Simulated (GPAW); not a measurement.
# A Sc chain with a Zn atom bridging one bond: transmission at several levels, part 2 of 2

How well does a Sc chain with a Zn atom bridging one bond conduct at low bias, and how far do basis and functional move the answer?

GPAW 26.7.0; GPAW LCAO, PAW setups; Landauer transmission from Green's functions with principal layers (ASE), zero bias.

So far, transmission at the Fermi level (one spin): step 2 (GPAW, dzp, PBE, GPAW) 2.75; step 3 (basis szp(dzp), PBE, GPAW) 2.40; step 4 (basis sz(dzp), PBE, GPAW) 2.44; step 5 (revPBE) 2.42.

**8. SCF mesh 1×1×1**

The SCF mesh sets the Fermi level of the repeated cell.

This step: GPAW LCAO, PAW setups; Landauer transmission from Green's functions with principal layers (ASE), zero bias (GPAW 26.7.0).

File run.py:

```python
import json
import numpy as np
from ase import Atoms
from ase.transport.calculators import TransportCalculator
from gpaw import GPAW, FermiDirac
from gpaw.lcao.tools import get_lcao_hamiltonian
from scipy.linalg import eigh

# The junction with lead layers at both ends, along the third cell vector
device = Atoms(
    ['Sc', 'Sc', 'Sc', 'Sc', 'Sc', 'Sc', 'Zn', 'Sc', 'Sc', 'Sc', 'Sc', 'Sc', 'Sc'],
    positions=[
        [4.50000, 4.50000, 1.40000],
        [4.50000, 4.50000, 4.20000],
        [4.50000, 4.50000, 7.00000],
        [4.50000, 4.50000, 9.80000],
        [4.50000, 4.50000, 12.60000],
        [4.50000, 4.50000, 15.40000],
        [6.71354, 4.50000, 16.90000],
        [4.50000, 4.50000, 18.40000],
        [4.50000, 4.50000, 21.20000],
        [4.50000, 4.50000, 24.00000],
        [4.50000, 4.50000, 26.80000],
        [4.50000, 4.50000, 29.60000],
        [4.50000, 4.50000, 32.40000]],
    cell=[[9.0, 0.0, 0.0], [0.0, 9.0, 0.0], [0.0, 0.0, 33.8]],
    pbc=True)

# One principal layer of the lead: the first 4 atoms of the device
lead = Atoms(
    ['Sc', 'Sc', 'Sc', 'Sc'],
    positions=[
        [4.50000, 4.50000, 1.40000],
        [4.50000, 4.50000, 4.20000],
        [4.50000, 4.50000, 7.00000],
        [4.50000, 4.50000, 9.80000]],
    cell=[[9.0, 0.0, 0.0], [0.0, 9.0, 0.0], [0.0, 0.0, 11.2]],
    pbc=True)

settings = dict(mode='lcao', basis='dzp', xc='PBE', h=0.2,
                occupations=FermiDirac(0.1), maxiter=250,
                mixer=dict(beta=0.1, nmaxold=8, weight=100.0),
                convergence=dict(density=0.0001))
energies = np.arange(-2, 2 + 1e-9, 0.05)
eta = 0.0001
n1, n2 = 1, 1
# k and -k transmit alike, so half of the mesh across the current serves
mesh = [(i, j) for i in range(n1) for j in range(n2) if (i, j) <= (-i % n1, -j % n2)]
weights = np.array([1 if (i, j) == (-i % n1, -j % n2) else 2 for i, j in mesh]) / (n1 * n2)

# [... helper functions left out ...]
fermi_lead = ground_state(lead, (1, 1, 10), 'lead.txt')
fermi_device = ground_state(device, (1, 1, 1), 'device.txt')
# [... loop over the mesh left out, but for ...]
        # Shift the lead onto the potential of the device's first layer
        shift = ((H[:, 0, 0] - H0[:, 0, 0]) / S0[0, 0]).real.mean()
# [...]
kT = 8.617333e-5 * 77
bias = [0.1, 0.2, 0.5, 1.0, 1.5, 2.0]
# [... integrals and printing left out ...]
```

The run is started by

```bash
> OMP_NUM_THREADS=1 OPENBLAS_NUM_THREADS=1 python run.py
```

The log of the run:

```text
basis functions: device 369, principal layer 116
Fermi level: lead -1.5909 eV, device -1.6392 eV; lead shifted by -0.0043 eV
largest coupling past the next layer 1.53e-08 eV, largest misfit of the first layer 0.048 eV
  E-E_F (eV)   T (one spin)  [channel counts left out]
    -2.000    4.4379e-04
    -1.950    1.4034e-05
    -1.900    2.4871e-04
    -1.850    1.4182e-03
    -1.800    3.8405e-03
    -1.750    7.8560e-03
    -1.700    1.3791e-02
    -1.650    2.1916e-02
    -1.600    3.2425e-02
    -1.550    4.5420e-02
    -1.500    6.0942e-02
    -1.450    7.8992e-02
    -1.400    9.9575e-02
    -1.350    1.2271e-01
    -1.300    1.4845e-01
    -1.250    1.7681e-01
[...]
1.650    1.1889e+00
     1.700    1.1035e+00
     1.750    8.9985e-01
     1.800    9.0570e-01
     1.850    9.1930e-01
     1.900    9.3331e-01
     1.950    9.4846e-01
     2.000    9.6781e-01
conductance at 77 K: 2.7318 G0 a cell; thermopower 0.02855 uV/K
current from the zero-bias T(E) at 0.1 V: 20.622 uA
current from the zero-bias T(E) at 0.2 V: 40.29 uA
current from the zero-bias T(E) at 0.5 V: 93.025 uA
current from the zero-bias T(E) at 1.0 V: 147.84 uA
current from the zero-bias T(E) at 1.5 V: 205.59 uA
current from the zero-bias T(E) at 2.0 V: 270.22 uA
```

The job ended after 1.9 min (1 thread of Arm Neoverse V2, shared host; peak memory 1.3 GiB).

The run finished with changed settings (scf_mesh = [1, 1, 1]); it serves as a test.

Side by side:

```
                                        quantity    this run  sound run  difference
                                conductance (G₀)      2.7318     2.7035      0.0282
largest misfit of the first principal layer (eV)    0.048488   0.026061      0.0224
                 shift that aligns the lead (eV)  -0.0042575   7.735e-4    -0.00503
      transmission at the Fermi level (one spin)      2.7713     2.7474      0.0239
```

**9. Temperature 30, k-points along the lead 2, basis sz(dzp)**

Temperature enters only through the Fermi window. The lead's own mesh along the current sets its density and potential; where the lead is aligned to the junction's end layer, a rigid shift drops out. A smaller basis is cheaper in every inversion.

Changes to run.py since step 8:

```diff
@@ -39,3 +39,3 @@
 
-settings = dict(mode='lcao', basis='dzp', xc='PBE', h=0.2,
+settings = dict(mode='lcao', basis='sz(dzp)', xc='PBE', h=0.2,
                 occupations=FermiDirac(0.1), maxiter=250,
@@ -51,4 +51,4 @@
 # [... helper functions left out ...]
-fermi_lead = ground_state(lead, (1, 1, 10), 'lead.txt')
-fermi_device = ground_state(device, (1, 1, 1), 'device.txt')
+fermi_lead = ground_state(lead, (1, 1, 2), 'lead.txt')
+fermi_device = ground_state(device, (1, 1, 3), 'device.txt')
 # [... loop over the mesh left out, but for ...]
@@ -57,3 +57,3 @@
 # [...]
-kT = 8.617333e-5 * 77
+kT = 8.617333e-5 * 30
 bias = [0.1, 0.2, 0.5, 1.0, 1.5, 2.0]
```

The log of the run:

```text
basis functions: device 165, principal layer 52
Fermi level: lead -1.2451 eV, device -1.4588 eV; lead shifted by -0.0645 eV
largest coupling past the next layer 1.53e-08 eV, largest misfit of the first layer 0.225 eV
  E-E_F (eV)   T (one spin)  [channel counts left out]
    -2.000    2.0157e-04
    -1.950    8.1907e-06
    -1.900    5.2277e-04
    -1.850    2.0585e-03
    -1.800    4.8638e-03
    -1.750    9.0914e-03
    -1.700    1.4826e-02
    -1.650    2.2152e-02
    -1.600    3.1215e-02
    -1.550    4.2272e-02
    -1.500    5.5701e-02
    -1.450    7.1992e-02
    -1.400    9.1703e-02
    -1.350    1.1541e-01
    -1.300    1.4340e-01
    -1.250    1.7603e-01
[...]
1.650    7.0984e-01
     1.700    7.4927e-01
     1.750    7.8543e-01
     1.800    8.1127e-01
     1.850    8.2362e-01
     1.900    8.2042e-01
     1.950    1.0380e+00
     2.000    1.0081e+00
conductance at 30 K: 2.441 G0 a cell; thermopower 0.4956 uV/K
current from the zero-bias T(E) at 0.1 V: 18.919 uA
current from the zero-bias T(E) at 0.2 V: 37.655 uA
current from the zero-bias T(E) at 0.5 V: 85.854 uA
current from the zero-bias T(E) at 1.0 V: 132.45 uA
current from the zero-bias T(E) at 1.5 V: 175.6 uA
current from the zero-bias T(E) at 2.0 V: 238 uA
```

Wall time 66 s (1 thread); peak memory 1.2 GiB.

The run finished with changed settings (temperature = 30, lead_nz = 2 and basis = "sz(dzp)"); it serves as a test.

Side by side:

```
                                           quantity   this run  sound run  difference
                                   conductance (G₀)     2.4410     2.7035      -0.263
largest coupling past the next principal layer (eV)   1.526e-8   1.529e-8    -3.0e-11
   largest misfit of the first principal layer (eV)    0.22516   0.026061       0.199
                    shift that aligns the lead (eV)  -0.064518   7.735e-4     -0.0653
                    basis functions of the junction        165        369        -204
               basis functions of a principal layer         52        116         -64
         transmission at the Fermi level (one spin)     2.4409     2.7474      -0.307
```

One result that differs is the largest misfit of the first principal layer, 0.225 eV against 0.0261 eV.

**10. Summary of results**

```yaml
conductance: 2.70 G₀
transmission_at_the_fermi_level_mean_of_the_spins: 2.75
```

In words: In the dzp basis the junction conducts 2.70 G₀ at 77 K, with T = 2.75 a spin at the Fermi level; the szp basis reaches that conductance within 10 %. At the Fermi level the three most open eigenchannels pass 0.98, 0.98 and 0.54. Measured against the first run (dzp), the nearest curve is that of dzp-revPBE (r.m.s. 0.13) and the farthest that of sz (0.29). Over the compared runs wall time goes from 69 s (sz) to 161 s (dzp), on a shared host. The geometry was built from estimated bond lengths and not relaxed, so the numbers describe this model structure. The run had no spin polarisation, so a magnetic state, which chains and small molecules with open shells often have, wasn't tested. An evenly spaced straight chain is an idealisation: free chains tend to dimerise, zigzag or, where a band edge lies near the Fermi level, turn magnetic. The currents use the zero-bias T(E) throughout, which holds only while the bias is small against the distance to the nearest feature. The thermopower isn't quoted: it samples T(E) farther from the Fermi level than the conductance does, and the energy grid wasn't tested for it.

[Logs are printed without paths, hosts, clocks, repeated set-up lines and the standing remarks that a program may print on its own settings, such as how far it seeks lower states.]

[Hosts, paths, dates, database ids (printed as entryN), source tags and the programs' standing remarks are cut or masked in the printed files.]
